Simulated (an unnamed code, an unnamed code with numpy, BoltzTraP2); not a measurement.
## GeCl2 (invented, started as fluorite): Seebeck coefficient, 900 K against p-type doping, fitted and tested on a withheld row

System: GeCl2 (invented, started as fluorite), 1 Ge and 2 Cl in the cell, space group Fm-3m. Cell as run: a = 4.535, b = 4.535, c = 4.535 Å, angles 60.0, 60.0, 60.0°, 3 atoms. From the study “GeCl2 (invented, started as fluorite): band edges, effective masses and transport”.

Method: DFT LDA, scalar-relativistic, plane waves, PAW (unnamed code). Settings shared by all rows: cutoff 420 eV. Semilocal functionals usually give gaps that are too small, and light masses that are too light along with them. Spin–orbit coupling is left out, which can shift and split bands of the heavier elements. The structure was built on a prototype and is not known to exist; its stability against other structures was not tested.

Boltzmann transport in rigid bands with a constant relaxation time, without phonon drag. Mean of the diagonal.

The table, with one value held back:

```csv
p-type doping (cm⁻³),"Seebeck coefficient, 900 K (μV/K)"
1.000e17,974.6
1.000e18,?
3.000e18,681.6
1.000e19,578.0
3.000e19,483.6
1.000e20,381.1
3.000e20,289.7
1.000e21,197.1
```

Choose a law, fit it, and give the withheld Seebeck coefficient, 900 K (p-type doping = 1.000e18 cm⁻³).

**Law.** For a non-degenerate semiconductor the Seebeck coefficient moves by (k/e) ln 10 = 198 μV/K for each decade of carriers, a straight line in log10 n. Only rows with |S| over 200 μV/K (a picked bound, near the onset of degeneracy) and past any maximum of |S| are used. In symbols, S = c0 + c1 log10 n, with Seebeck coefficient, 900 K in μV/K.

**Fit.** Least squares on 6 rows: the means are 19.0718 for log10 n and 564.767 for the value; the sums about the means are Sxx = 7.65163 and Sxy = -1509.43. So c1 = Sxy/Sxx = -197.269 and c0 = 564.767 − c1 × 19.0718 = 4327.04.

```csv
p-type doping (cm⁻³),log10 n,computed,fit,computed − fit
1.000e17,17,974.6,973.47,1.13
3.000e18,18.477,681.6,682.10,-0.50
1.000e19,19,578.0,578.93,-0.93
3.000e19,19.477,483.6,484.83,-1.23
1.000e20,20,381.1,381.66,-0.56
3.000e20,20.477,289.7,287.56,2.14
```

The slope is -197 μV/K a decade, 99 % of the non-degenerate 198.

**Prediction.** At p-type doping = 1.000e18 cm⁻³, log10 n = 18, so the law predicts 776.20 μV/K. The computed value is 776.2 μV/K, within one unit of its last digit of the prediction. The row lies between fitted rows, so this is an interpolation. The miss is of the size of the rounding of the printed values.

Wall times in the study that this comes from, which may hold more runs than are used here (unnamed code, LDA, GeCl2, 3 atoms, cutoff 420 eV), all on 2 threads of Arm Neoverse V1, shared host:

| run | k-mesh | dense mesh | runs | wall time |
| --- | --- | --- | --- | --- |
| SCF | 6×6×6 | – | 1 | 0.73 s |
| cell relaxation | 6×6×6 | – | 1 | 2.3 s |
| cell relaxation | 8×8×8 | – | 2 | 2.7 to 6 s each |
| SCF | 8×8×8 | – | 1 | 1.5 s |
| SCF, dense-mesh levels and bands, from a saved state | 8×8×8 | 16×16×16 | 1 | 5.7 s |
| SCF and states at listed k-points, from a saved state | 8×8×8 | – | 3 | 1.7 to 5.1 s each |

[Launcher and loader lines and one remark on files are left out of these logs.]

[Logs are printed without paths, hosts, clocks, repeated set-up lines and the standing remarks that a program may print on its own settings, such as how far it seeks lower states.]

[Hosts, paths, dates, database ids (printed as entryN), source tags and the programs' standing remarks are cut or masked in the printed files.]
